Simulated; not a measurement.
Records of electronic-structure calculations.

### MgMn2Al2: relaxing a made-up structure

Symmetry: I4/mmm, No. 139, tetragonal system. Conventional cell: a = 3.864 Å, b = 3.864 Å, c = 11.494 Å, α = 90.00°, β = 90.00°, γ = 90.00°. Nearest to Mn lie 4 Al at 2.51 Å and 4 Mn at 2.73 Å. Al has 4 Mn at 2.51 Å and 1 Al at 2.55 Å and 4 Mg at 3.02 Å nearest. Mg has 8 Al at 3.02 Å nearest. Farther neighbours are not listed.

```
Mn Al Mg
1.0
    -1.93200    1.93200    5.74695
     1.93200   -1.93200    5.74695
     1.93200    1.93200   -5.74695
Mn Al Mg
2 2 1
Direct
  0.75000 0.25000 0.50000
  0.25000 0.75000 0.50000
  0.61091 0.61091 0.00000
  0.38909 0.38909 0.00000
  0.00000 0.00000 0.00000
```

```yaml
method: DFT, PBE, plane-wave PAW, files of the set soft_1, scalar-relativistic, ferromagnetic start, cell and ions relaxed at zero pressure; PAW set soft_1 (and 1 further level or step)
program: unnamed code
settings_of_one_run: cutoff 420 eV, 9×9×9 k-mesh, Fermi-Dirac occupations, smearing width 0.05 eV, collinear spin, PAW set soft 1, starting moments 4 4 0 0 0 μB
cost: 2 runs, 29 s in all on 4 threads of AMD EPYC 9B45 (Zen 5), shared host (the runs of this entry)
notes: The run is spin-polarised, with a total moment of 5.50 μB a cell (absolute 6.17). Bands cross the Fermi level, so it is a metal or semimetal at this level.
space_group_relaxed: I4/mmm
conventional_cell: a = 3.864, b = 3.864, c = 11.494 Å; α = 90.0°, β = 90.0°, γ = 90.0°
volume_per_atom: 17.16 Å³ (guess 15.60)
total_moment: 5.50 μB in the cell of 5 atoms
```

MgMn2Al2 relaxes to I4/mmm with a = 3.864, b = 3.864 and c = 11.494 Å. The guessed volume was 9 % too small.

[Logs are printed without paths, hosts, clocks, repeated set-up lines and the standing remarks that a program may print on its own settings, such as how far it seeks lower states.]

[Hosts, paths, dates, database ids (printed as entryN), source tags and the programs' standing remarks are cut or masked in the printed files.]
